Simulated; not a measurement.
# Quasiparticle gap of MgI2/MgI2 (1T bilayer), part 2 of 2

How far does one-shot GW move the PBE gap of MgI2/MgI2 (1T bilayer)?

PBE, then G0W0 on it, plane waves, PAW. Known limits of the many-body steps: finite bands, screening cutoff and k mesh; no spin-orbit coupling in G0W0.

So far. Step 3 (Bands along the symmetry lines): Over mesh and path the gap is 3.545 eV, from k = Γ to k = (0.500, 0.000, 0.000). The least direct gap found is 3.956 eV, at k = Γ. The program's warnings for this run: xc potential rough in thin density.

### 4. G0W0 on the 3×3×1 mesh

G0W0 replaces the xc potential by a self-energy built once from the orbitals of the start. Levels are corrected in the window of bands that the input names, at points of the mesh.

This step: G0W0 on PBE, plane waves, PAW.

The input, input.yaml:

```yaml
crystal:
  lattice:
    - [4.1287612914, 0.0, 0.0]
    - [-2.0643806457, 3.5756121646, 0.0]
    - [0.0, 0.0, 43.6]
  atoms:
    - { symbol: Mg, position: [0.0, 0.0, 0.4214988166] }
    - { symbol: I, position: [0.3333333333, 0.6666666667, 0.4599594424] }
    - { symbol: I, position: [0.6666666667, 0.3333333333, 0.382969113] }
    - { symbol: Mg, position: [0.6666666667, 0.3333333333, 0.5784963122] }
    - { symbol: I, position: [0.3333333333, 0.6666666667, 0.617030887] }
    - { symbol: I, position: [0.0, 0.0, 0.5400439297] }
  periodic: [true, true, false]
kpoints:
  mp_grid: { grid: [3, 3, 1] }
hamiltonian:
  xc: pbe
scf:
  occupations: { method: fixed }
  convergence: { dr2_threshold: 1.0e-10 }
gw:
  n_empty_bands: 949
  ecut_chi: 75.0
  qp_bands: [v2, c2]
  qp_kpoints: band_edges
  screening: { model: contour_deformation }
```

Launch:

```sh
dft run input.yaml --threads 4 --pin off --max-ram 17510MiB --backend cpu --events-out ev --progress --plain --runs-dir out
```

Numbers of over 12 decimals in the logs are rounded to 6 here.

What it wrote:

```text
[...]
Crystal: 6 atoms, lattice volume = 643.660 Å³
Basis set: ecut = 420 eV, 12409 PW (Γ)
Bands: 53, of which v1, the nominal top of the filled ones, is band 44 counted from 1 (43 counted from 0)
Symmetry: 6 space group operations
[...]
k-points: 3 of 9 (time reversal used)
[...]
SCF iter   1: F=—  HF=-33905.285525 eV  |F-HF|=—  |Δ(HF+E_count)|=         —  Δρ=5.60e-4  dr2=5.11e-3  ethr=1.77e-3  ⟨swp⟩=8.7  Hψ=679  notcnv=0  defer=20
[...]
SCF iter  11: F=-33905.282277 eV  HF=-33905.282277 eV  |F-HF|=3.64e-10  |Δ(HF+E_count)|=  6.69e-10  Δρ=2.50e-8  dr2=5.05e-12  ethr=1.00e-12  ⟨swp⟩=45.7  Hψ=1255  notcnv=0
SCF 1 converged in 11 iterations: F = -33905.282277 eV  dr2 = 5.05e-12
[...]
G₀W₀ screening: q 1/3
[... further progress lines ...]
[...]
SCF converged after 11 iterations
Free energy (F): -33905.282277 eV
[...]
Internal energy: -33905.282277 eV  (E = F + TS)
E sigma→0 (E₀):  -33905.282277 eV
Fermi energy:    -6.294253 eV
[...]
--- Band table (eV) ---
  k-point 0: bands = [... 40 lower, -6.3486, -6.3486, -6.2943, -6.2943, -2.3511, -1.8631 (-1.8631°), -1.4074 (-1.4074°), -1.3439 (-1.3439°), ... 5 higher]
  k-point 1: bands = [... 40 lower, -7.0504, -6.7688, -6.7286, -6.6126, -2.3106, -2.1901, -0.9642, -0.7440, ... 5 higher]
  k-point 2: bands = [... 40 lower, -7.3210, -7.1424, -7.1329, -6.9626, -1.9587, -1.9035, -0.2476, 0.0283, ... 5 higher]
  ° read free of the cell's end (the report's vacuum.weakly_bound_levels)
--- G₀W₀: contour deformation, 6 samples at zero and on the imaginary axis and 1 off it, 9 q-points, 949 empty bands' worth ---
  eigenvalues of the whole cell's RPA ε∞ on this k-mesh (on a slab, of 1 + 4πα/V) = 1.2286, 2.3194, 2.3194; static W/v taken at q = 0 is 0.515974
  gw.qp_kpoints: band_edges: 3 of 3 stored k-points solved, in 1 pass; an edge of the gap read off the rows below is read off those points alone
    ik  band        ε_KS         Σx   Σc(E_QP)       V_xc       Z   E_QP_lin       E_QP  E_QP is
     0    43     -6.2943   -17.9449     1.7681   -15.0787  0.7866    -7.4111    -7.3923  root
     0    44     -6.2943   -17.9449     1.7681   -15.0787  0.7866    -7.4111    -7.3923  root
     0    45     -2.3511    -6.7902    -3.4087   -10.8558  0.8177    -1.6888    -1.6943  root
     0    46     -1.8631    -6.7380    -3.4530   -10.9549  0.8136    -1.0910    -1.0993  root
     1    43     -6.7286   -17.5249     1.8436   -14.5343  0.7828    -7.8978    -7.8755  root
     1    44     -6.6126   -17.6281     1.8106   -14.7039  0.7846    -7.7463    -7.7262  root
     1    45     -2.3106    -6.4259    -3.4771   -10.5927  0.8061    -1.6146    -1.6209  root
     1    46     -2.1901    -6.3068    -3.5081   -10.5162  0.8055    -1.4822    -1.4889  root
     2    43     -7.1329   -16.9568     1.8604   -13.9760  0.7822    -8.2743    -8.2532  root
     2    44     -6.9626   -17.1378     1.8057   -14.2231  0.7836    -8.0920    -8.0715  root
     2    45     -1.9587    -6.7923    -3.4126   -10.8967  0.8053    -1.2605    -1.2669  root
     2    46     -1.9035    -7.0071    -3.4365   -11.1626  0.8041    -1.1775    -1.1845  root
```

It took 12 min on 4 threads of Arm Neoverse V1, shared host; peak memory 13 GiB.

This step gave:

```
bands summed                                    : 993
plane waves in the screening matrix             : 895
q-points in the mesh                            : 9
G0W0 gap over the corrected points              : 5.698 eV
k of the valence top                            : 0, 0, 0
k of the conduction bottom                      : 0, 0, 0
starting gap on the mesh                        : 3.943 eV
Z at the valence top                            : 0.7866
Z at the conduction bottom                      : 0.8177
least direct G0W0 gap over the corrected points : 5.698 eV
```

Over all 3 irreducible mesh points the G0W0 gap is 5.698 eV, direct, at k = Γ. The PBE gap of this run on the mesh is 3.943 eV. The two states that bound the G0W0 gap lie that far apart at the start, so the correction of the gap is 5.698 − 3.943 = +1.755 eV. The start of this run differs from the step before in mesh (6×6×1 and 3×3×1).

Labels follow the order of the start: v1 is the top filled band, c1 the lowest empty one; levels that stay degenerate share a row, the window can cut a multiplet, doubted levels are not marked in this list, bands outside the window were not corrected, and the list may be a part of the corrected levels. The levels before and after the correction (eV, zero at the valence-band top of each column):

```
           conduction bottom  valence top
Kohn-Sham               3.94         0.00
     G0W0               5.70         0.00
```

```
             level  occupation  energy (eV)
Kohn-Sham  Γ v2-v1           2        0.000
Kohn-Sham     Γ c1           0        3.943
Kohn-Sham     Γ c2           0        4.431
     G0W0  Γ v2-v1           2        0.000
     G0W0     Γ c1           0        5.698
     G0W0     Γ c2           0        6.293
```

The parts of the quasiparticle energy for the two states that bound the G0W0 gap, in eV on the run's own scale (QP = start + Σx + Σc − Vxc, with Σc at the quasiparticle energy):

```
             edge  k  band   start       Σx      Σc      Vxc      Z      QP
      valence top  Γ    43  −6.294  −17.945   1.768  −15.079  0.787  −7.392
conduction bottom  Γ    45  −2.351   −6.790  −3.409  −10.856  0.818  −1.694
```

### 5. Spin-orbit coupling

This run has two-component orbitals with spin-orbit coupling.

This step: DFT, PBE with spin-orbit coupling, plane waves, PAW.

input.yaml, the sections that differ from step 4:

```yaml
kpoints:
  mp_grid: { grid: [6, 6, 1] }
  band_path:
    path: [[0.0, 0.0, 0.0], [0.5, 0.0, 0.0], [0.3333333333, 0.3333333333, 0.0]]
    npoints: 1
scf:
  occupations: { method: fixed }
  n_extra_bands: 12
magnetization:
  noncollinear: true
  spin_orbit: true
output:
  eigenvalues: true
  forces: true
  stress: true
  write_density: true
  write_potential: true
  elf: true
  volumetric_format: npy
# crystal, hamiltonian: as in step 4
# gw: removed
```

What it wrote:

```text
[...]
non-collinear run that drives no moment, with spin-orbit: no starting moment large enough to seed its density (crystal.atoms[].spin), no starting occupations that ask for one, no magnetisation constraint and no magnetic field, so the semilocal B_xc is pinned to zero
Crystal: 6 atoms, lattice volume = 643.660 Å³
Basis set: ecut = 420 eV, 12409 PW (Γ), exchange–correlation on 60×60×600 points (8 copies of the dense FFT grid, shifted against one another)
Bands: 100, of which v1, the nominal top of the filled ones, is band 88 counted from 1 (87 counted from 0)
Symmetry: 6 space group operations + 6 with time reversal
[...]
k-points: 7 of 36 (time reversal used)
Projection manifold: j_resolved (fully-relativistic pseudo-atomic orbitals)
[...]
SCF iter   1: F=—  HF=-33918.050583 eV  |F-HF|=—  |Δ(HF+E_count)|=         —  Δρ=9.38e-3  dr2=1.06e0  dr2_m=0.00e0 (ungated)  ethr=1.23e-3  |M|=0.00e0 ∫|m|=0.00e0 μB  |m|>n=0.0e0 m-floor=0.0e0 τ_xc=0.0e0  β_m=0.30  ⟨swp⟩=2.0  Hψ=3897  notcnv=0  defer=56
[...]
spin=Noncollinear: Resta preconditioning applied to the charge; magnetization (m_x, m_y, m_z) channels mix plain (no charge-response kernel on spin).
SCF iter   2: F=—  HF=-33917.851684 eV  |F-HF|=—  |Δ(HF+E_count)|=   1.99e-1  Δρ=6.38e-3  dr2=4.10e-1  dr2_m=0.00e0 (ungated)  ethr=1.20e-3  |M|=0.00e0 ∫|m|=0.00e0 μB  |m|>n=0.0e0 m-floor=0.0e0 τ_xc=0.0e0  β_m=0.54  ⟨swp⟩=3.3  Hψ=728  notcnv=0  defer=56
[...]
site 1: m = (+0.0000, +0.0000, +0.0000) μB, |m| = 0.0000 μB  (R = 1.20 Å)
  site 2: m = (+0.0000, +0.0000, +0.0000) μB, |m| = 0.0000 μB  (R = 1.20 Å)
  site 3: m = (+0.0000, +0.0000, +0.0000) μB, |m| = 0.0000 μB  (R = 1.20 Å)
  site 4: m = (+0.0000, +0.0000, +0.0000) μB, |m| = 0.0000 μB  (R = 1.20 Å)
  site 5: m = (+0.0000, +0.0000, +0.0000) μB, |m| = 0.0000 μB  (R = 1.20 Å)
Free energy (F): -33917.787065 eV
[...]
Internal energy: -33917.787065 eV  (E = F + TS)
E sigma→0 (E₀):  -33917.787065 eV
Fermi energy:    -5.960488 eV
[...]
--- Forces (eV/Å), atoms counted from 1 ---
  atom   1  Mg     0.00000000     0.00000000    -0.02640333
  atom   2  I      0.00000000     0.00000000     0.00491482
  atom   3  I      0.00000000     0.00000000    -0.11405067
  atom   4  Mg     0.00000000     0.00000000     0.02627414
  atom   5  I      0.00000000     0.00000000     0.11418251
  atom   6  I      0.00000000     0.00000000    -0.00491981
  max |Σ_I F_I| component: 2.33e-6 eV/Å
--- 2D stress c σ (N/m, compression-positive) ---
        2.039309       0.000000       0.000000
        0.000000       2.039309       0.000000
        0.000000       0.000000       0.000000
  P = ½ c Tr σ = 2.0393 N/m
--- Band table (eV; the first three rows and the last of 7) ---
  k-point 0: bands = [... 84 lower, -6.0173, -6.0173, -5.9605, -5.9605, -2.3583, -2.3583, -1.8694 (-1.8694°), -1.8694 (-1.8694°), ... 8 higher]
  k-point 1: bands = [... 84 lower, -6.3280, -6.3147, -6.1640, -6.1582, -1.6204 (-1.6204°), -1.6154 (-1.6154°), -1.4999 (-1.4999°), -1.4954 (-1.4954°), ... 8 higher]
  k-point 2: bands = [... 84 lower, -6.5727, -6.5603, -6.3958, -6.3911, -2.3193, -2.3079, -2.2006, -2.1878, ... 8 higher]
  k-point 6: bands = [... 84 lower, -7.0504, -7.0267, -6.9576, -6.9091, -1.9739, -1.9734, -1.9142, -1.9037, ... 8 higher]
  ° read free of the cell's end (the report's vacuum.weakly_bound_levels)
[key lines of the parts left out:]
SCF converged after 9 iterations
Magnetization: |M| = 0.0000 μB,  M = (+0.0000, +0.0000, +0.0000) μB
```

Wall time 95 s (4 threads); peak memory 4.1 GiB; 6.3 min of CPU time.

Numbers from this step:

```yaml
gap: 3.189 eV
valence_top_at: Γ
conduction_bottom_at: M
least_direct_gap: 3.602 eV
cell_height: 43.6 Å
thickness_between_outer_atoms: 10.21 Å
ionisation_potential_top_face: 5.964 eV
electron_affinity_top_face: 2.774 eV
```

Over mesh and listed points the gap is 3.189 eV, from k = Γ to k = (0.500, 0.000, 0.000). The least direct gap found is 3.602 eV, at k = Γ. PBE+SOC against PBE: 3.189 − 3.545 = −0.356 eV, with the same mesh, set of files (read in its fully relativistic form for the spin-orbit run) and cutoff, and both edges at the same k points. The spin-orbit run sees mesh and listed points alone, so its gap is an upper bound: the coupling can move an edge off these points, the more so as this crystal has no centre of inversion, and the change over the zone, its sign included where it is small, is not known.

### 6. The runs together

Each gap is the least one over the points named; times are wall times on shared hosts, not benchmarks. A G0W0 time includes the run's own self-consistent start. Runs with listed points see these and the mesh alone, so an edge that moves elsewhere is missed. Rows marked * are further runs, not shown as steps, whose inputs differ from the G0W0 step on the same start in the columns given; solver thresholds can differ too.

```
    level   mesh       files, cutoff  bands summed, screening                         points  gap (eV)  valence top      conduction bottom  least direct gap (eV)     time
      PBE  6×6×1  soft_2 PAW, 420 eV                        -                  mesh and path     3.545            Γ  (0.500, 0.000, 0.000)                  3.956     22 s
  PBE+SOC  6×6×1  soft_2 PAW, 420 eV                        -         mesh and listed points     3.189            Γ  (0.500, 0.000, 0.000)                  3.602     95 s
G0W0@PBE*  3×3×1  soft_2 PAW, 420 eV               427, 41 eV  all 3 irreducible mesh points     5.506            Γ                      Γ                  5.506  2.1 min
 G0W0@PBE  3×3×1  soft_2 PAW, 420 eV               993, 75 eV  all 3 irreducible mesh points     5.698            Γ                      Γ                  5.698   12 min
```

### 7. What came out

```json
{
  "PBE gap over mesh and path": "3.545 eV, from k = Γ to k = (0.500, 0.000, 0.000)",
  "G0W0@PBE gap over all 3 irreducible mesh points": "5.698 eV, direct, at k = Γ",
  "PBE+SOC gap over mesh and listed points": "3.189 eV",
  "GW settings": "3×3×1 mesh, 949 empty bands, screening to 75 eV",
  "known limits": "finite bands, screening cutoff and k mesh; no spin-orbit coupling in G0W0"
}
```

What this shows: Over all 3 irreducible mesh points the G0W0 gap is 5.698 eV, direct, at k = Γ. The PBE gap of this run on the mesh is 3.943 eV. The two states that bound the G0W0 gap lie that far apart at the start, so the correction of the gap is 5.698 − 3.943 = +1.755 eV. The valence state moves by −7.392 − (−6.294) = −1.098 eV and the conduction state by −1.694 − (−2.351) = +0.657 eV, on the run's own scale; with 427 bands the edge states move by −0.756 and +0.807 eV, so the split between the edges depends on the bands and cutoff. Over mesh and path, PBE puts the conduction bottom at k = (0.500, 0.000, 0.000), where no G0W0 correction was computed. The G0W0 gap over the whole zone is therefore not known from this run; at its settings it can only be equal to or under the 5.698 eV found, and no correction is carried over from another point. For the start itself the gap is 3.545 eV over mesh and path and 3.943 eV on the mesh of the G0W0 run, in runs that differ in mesh (6×6×1 and 3×3×1). From 427 bands and 41 eV to 993 bands and 75 eV the gap moves by 5.698 − 5.506 = +0.192 eV; bands and screening cutoff rise together, so their parts are not told apart. Two runs can't test a law of convergence, so the limit is not known. PBE+SOC against PBE: 3.189 − 3.545 = −0.356 eV, with the same mesh, set of files (read in its fully relativistic form for the spin-orbit run) and cutoff, and both edges at the same k points. The spin-orbit run sees mesh and listed points alone, so its gap is an upper bound: the coupling can move an edge off these points, the more so as this crystal has no centre of inversion, and the change over the zone, its sign included where it is small, is not known. What spin-orbit coupling does to the G0W0 levels was not computed, so no sum with the G0W0 gap is formed. The G0W0 runs are scalar-relativistic. No pair of G0W0 runs that differ in the mesh alone is shown (3×3×1 is a supercell whose nearest images lie 12 Å apart), so the error from the mesh is not known here. G0W0 is shown with one set of atomic data (soft_2 PAW), so the error from the files is not known here.

[Paths, hosts, dates, memory and timing lines, banners, echoed tables and standing remarks are left out of the program output.]

[Logs are printed without paths, hosts, clocks, repeated set-up lines and the standing remarks that a program may print on its own settings, such as how far it seeks lower states.]

[Runs of the session that timed out or met a known fault of the program may be left out.]

[Cells called generated may have been cut or substituted from an entry of the Crystallography Open Database or the Materials Project.]

[Hosts, paths, dates, database ids (printed as entryN), source tags and the programs' standing remarks are cut or masked in the printed files.]
